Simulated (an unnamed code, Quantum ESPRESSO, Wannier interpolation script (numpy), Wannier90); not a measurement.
# free-standing triangular Ti monolayer, spacing 2.904 A: anisotropy of the anomalous Hall effect, part 2 of 2

The moments of free-standing triangular Ti monolayer, spacing 2.904 A are set along different axes. Does the Hall vector follow them, and does its size change?

unnamed code; PBE, plane waves, spinors with spin–orbit coupling; Wannier interpolation.

So far. Step 4 (Interpolation on dense meshes): On the meshes from coarse to fine the spin Hall component z:xy at 100 K reads -0.022, -0.026 and -0.024 (hbar/e) e²/h. The value is small, and the last step changes it by about 0.002. Step 5 (Self-consistent run, the unnamed code): The run ends ferromagnetic, in the typed pattern.

## 6. Overlaps and projections

Level of this step: PBE plane-wave DFT on spinors with spin-orbit coupling, norm-conserving fully relativistic potentials; Wannier functions (unnamed code).

The Wannier step is made anew for this run.

Trial orbitals: Ti 4s, Ti 4p and Ti 3d (18 spinor functions). The windows are counted from the Fermi energy of the run before: outer to 38.0 eV above it, frozen to 3.0 eV.

input.yaml reads:

```yaml
crystal:
  lattice:
    - [2.904, 0.0, 0.0]
    - [-1.452, 2.514938, 0.0]
    - [0.0, 0.0, 14.0]
  atoms:
    - { symbol: Ti, position: [0.0, 0.0, 0.5], spin: 1.0, spin_axis: [1.0, 0.0, 0.0] }
kpoints:
  mp_grid: { grid: [8, 8, 1] }
scf:
  occupations: { method: fermi_dirac, width: 0.05 }
  n_extra_bands: 16
  max_iter: 120
hamiltonian:
  xc: pbe
  pseudopotentials: { kind: nc_fr }
magnetization:
  noncollinear: true
  spin_orbit: true
basis:
  ecutwfc: 910.0
checkpoint:
  read: ck
  post_process_only: true
output:
  wannier:
    kmesh: [5, 5, 1]
    projections:
      - { species: Ti, l: s, shell: 4 }
      - { species: Ti, l: p, shell: 4 }
      - { species: Ti, l: d, shell: 3 }
    seedname: w
    disentanglement: { window: [-5.83, 37.22], frozen_window: [-5.83, 2.22] }
```

Started as:

```bash
> dft run input.yaml --threads 2 --pin off --max-ram 6144MiB --backend cpu --events-out ev --progress --plain --runs-dir out
```

Numbers of over 12 decimals in the logs are rounded to 6 here.

What it wrote:

```text
[...]
Ti: the file doesn't list 4p, so it is added from the neutral free atom
[...]
Crystal: 1 atoms, lattice volume = 102.247 Å³
Basis set: ecut = 910 eV, 6375 PW (Γ)
Bands: 28, of which v1, the nominal top of the filled ones, is band 12 counted from 1 (11 counted from 0)
Symmetry: 4 space group operations + 4 with time reversal
[...]
k-points: 21 of 64
[...]
--- Band table (eV; the first three rows and the last of 21) ---
  k-point 0: bands = [... 8 lower, -5.6837, -4.3429, -1.8209, -1.4232, -0.5789, -0.5789, -0.5026, -0.0485, ... 12 higher]
  k-point 1: bands = [... 8 lower, -5.2266, -3.8818, -1.6178, -1.5406, -0.8513, -0.2921, -0.2815, -0.0880, ... 12 higher]
  k-point 2: bands = [... 8 lower, -4.0532, -2.7038, -1.8596, -1.4412, -0.9513, -0.3038, -0.0774, 0.3792, ... 12 higher]
  k-point 20: bands = [... 8 lower, -1.9302, -1.9103, -1.8491, -0.5925, -0.5208, -0.4979, -0.3185, -0.2858, ... 12 higher]
[key lines of the parts left out:]
Magnetization: |M| = 2.2970 μB,  M = (+2.2970, +0.0000, -0.0000) μB
Free energy (F): -1612.956218 eV
Fermi energy:    -0.776578 eV
```

Run time: 6.6 min. Hardware: 2 threads of Arm Neoverse V2, shared host; peak memory 2 GiB; 13 min of CPU time.

The run wrote the overlaps, projections and energies for the next step.

## 7. Berry-phase sums

The script again builds its own model from the overlaps and sums it.

berry.in reads:

```
seed = w
model = projections
fermi_energy = -0.77658
temperature = 100
threads = 2
electrons = 4
moments = 1.358 -0.000 -0.000
meshes = 65 65 1  140 140 1  210 210 1
reduce_mesh = true
outer_window = -5.83 36.92
frozen_window = -5.83 2.22
subspace_iterations = 15
spread_steps = 150
start = atomic
l_leaves_out = 2  # p shells of the metals
broadening = 0.1
plane = -0.5 -0.5 -0.0  1 0 0  0 1 0
plane_points = 61
node_window = 0.2
node_mesh = 14
tight_binding_limit = true
bands_file = bands.tsv
path = 0 0 0  0.49999998 2.26e-08 0  0.33333332 0.33333337 0  0 0 0
check_window = 1.5
```

Started as:

```bash
> python berry.py berry.in
```

What it wrote:

```text
Wannier interpolation of Berry-phase quantities

 bands 149, functions 18, k-points 25 (5 5 1), neighbours 8
 states in the outer window: 107 to 139; frozen: 10 to 13
 subspace: Omega_I = 16.8334 A^2 after 15 iterations; least singular value of the projections 7.27e-02; spread descent 150 steps; share on the trial orbitals 0.9510
 total spread 22.3968 A^2
   n      centre (A)                     spread (A^2)
   1    0.0956   -0.0997    5.9709     1.5145
   2   -0.0964   -0.0909    8.0312     1.5148
   3    0.0798   -0.0900    8.0487     1.5188
   4   -0.0865   -0.0768    5.9504     1.5189
   5   -0.6728   -0.0591    6.9292     1.3669
   6    0.6612   -0.1078    7.0496     1.3492
[...]
sums are averaged over 8 operations of the point group (4 with time reversal)
 Fermi level of the model for 4 electrons at 100 K: -0.8361 eV (-60 meV from the typed one)

 bands on the path within 1.5 eV of the Fermi level: miss against the run's own, r.m.s. 25.8 meV, largest 121 meV (689 levels)
 model ready after 5 s

 anomalous Hall conductivity at the Fermi level (S/cm)
   mesh            T = 0: yz          zx          xy    |  T: yz          zx          xy       seconds   points summed
   65   65    1          1.1         0.0         0.0  |         1.1         0.0         0.0       1.1      4225
  140  140    1          1.1         0.0         0.0  |         1.0         0.0         0.0       1.4      5275
  210  210    1          1.1         0.0         0.0  |         1.1         0.0         0.0       3.0     11575
 mesh 65 65 1: spin Hall z:xy x:yz y:zx      -2.0      -0.2    -145.7; orbital    1095.2    -152.5     204.3; Nernst   0.000   0.000   0.000
 mesh 140 140 1: spin Hall z:xy x:yz y:zx      -2.8      -0.2    -196.5; orbital    1095.1    -152.5     204.9; Nernst   0.001   0.000   0.000
 mesh 210 210 1: spin Hall z:xy x:yz y:zx      -1.8      -0.2    -119.5; orbital    1095.0    -152.4     206.0; Nernst   0.000   0.000   0.000
 without the off-diagonal position elements, mesh 140 140 1, at T:         0.9         0.0         0.0
 largest part removed by the averaging on the shifted mesh 65 65 1 (noise of model and mesh): ahc 4, shc 49, ohc 9

 at the Fermi level, T = 100 K: states below 4.000, density of states 1.421 /eV a cell
[...]
plasma energies xx yy zz (eV):    3.222    3.247    0.000
 spin moment of the model (muB):    2.175    0.000    0.000
 orbital moment about the atoms (muB):  -0.0234   0.0000   0.0000
 spin Hall conductivity ((hbar/e) S/cm); rows current, columns field
   x         0.0        0.0        0.0
             0.0        0.0       -0.2
             0.0       -3.4        0.0
   y         0.0        0.0        1.2
             0.0        0.0        0.0
          -119.5        0.0        0.0
   z         0.0       -1.8        0.0
            -0.5        0.0        0.0
             0.0        0.0        0.0
 orbital (atom-centred) Hall conductivity ((hbar/e) S/cm); rows current, columns field
   x         0.0        0.0        0.0
             0.0        0.0     -152.4
             0.0     -206.8        0.0
   y         0.0        0.0      152.3
             0.0        0.0        0.0
           206.0        0.0        0.0
   z         0.0     1095.0        0.0
         -1084.3        0.0        0.0
             0.0        0.0        0.0
[...]
curvature map on 61 x 61 points: largest |Omega| x y z (A^2)        0.1        0.1       21.3

 touching points of neighbouring bands within 0.2 eV: 1 found (0 s; the search isn't exhaustive)
    k (fractional)              lower band  E-EF (eV)  Chern number
  -0.2090  -0.4308   0.0000        3      -0.163 line or unresolved

 done after 12 s
```

Run time: 12 s. Hardware: 2 threads; peak memory 0.37 GiB; 19 s of CPU time.

Counting electrons on the dense mesh moves the Fermi energy by -60 meV from the typed one; the mesh and smearing of the self-consistent run and the miss of the model all enter. All sums of the script use the moved value.

The model follows the run's bands within 1.5 eV of the Fermi energy to 26 meV r.m.s. and 121 meV at worst, inside the 50 and 400 meV that were set as limits.

The magnetic point group allows no Hall current in the plane, so the Hall and Nernst sums vanish at every filling.

## 8. The runs together

| run | Hall conductance, xy (e²/h) | miss along the path near the Fermi energy, r.m.s. (eV) | core-minutes |
| --- | --- | --- | --- |
| spin along (0.00, 0.00, 1.00) | 0.192 | 0.0249 | 10 |
| spin along (1.00, 0.00, 0.00) | 0 | 0.0258 | 16 |

## 9. Summary of results

| Property | Result |
| --- | --- |
| Hall conductance, xy, spin along (0.00, 0.00, 1.00) | 0.192 e²/h, in doubt |
| Hall conductance, xy, spin along (1.00, 0.00, 0.00) | 0 e²/h |

The sheet's Hall conductance is 0.192 e²/h with the spin along the normal and 0 e²/h with it in the plane, where the symmetry of this direction forbids it at every filling. In doubt for spin along (0.00, 0.00, 1.00): the Hall value (not converged in the mesh) and the spin Hall value (on the coarsest mesh the averaging over the point group removed a part that isn't small against it). A chain in a second program was run too; it failed a check of its levels or files and is left out. The key l_leaves_out is set in some of the runs alone, so the orbital Hall values in their logs rest on different operators. Some of the Wannier steps also ran the program's own minimisation, which adds to their cost and isn't used in the sums. The free energy is lowest for spin along (0.00, 0.00, 1.00), by 0.061 meV a cell; on these meshes that difference is a rough guide at best. Only the intrinsic part is computed; wherever there are carriers, scattering adds side-jump and skew parts of either sign. The typed magnetic state was kept; it was not shown to be the lowest, and a real sample may order otherwise. The atoms were not relaxed.

[Logs and program files are shortened in this print: banners, set-up blocks, solver, clock and traceback lines can be left out without a mark of their own.]

[Logs are printed without paths, hosts, clocks, repeated set-up lines and the standing remarks that a program may print on its own settings, such as how far it seeks lower states.]

[Hosts, paths, dates, database ids (printed as entryN), source tags and the programs' standing remarks are cut or masked in the printed files.]

[Where a cell is said to come from a database of computed structures, the database is the Materials Project.]

[Lattice constants of own cells that a recipe calls measured were typed without a cited source.]

[This study's Quantum ESPRESSO runs used version 7.5.]
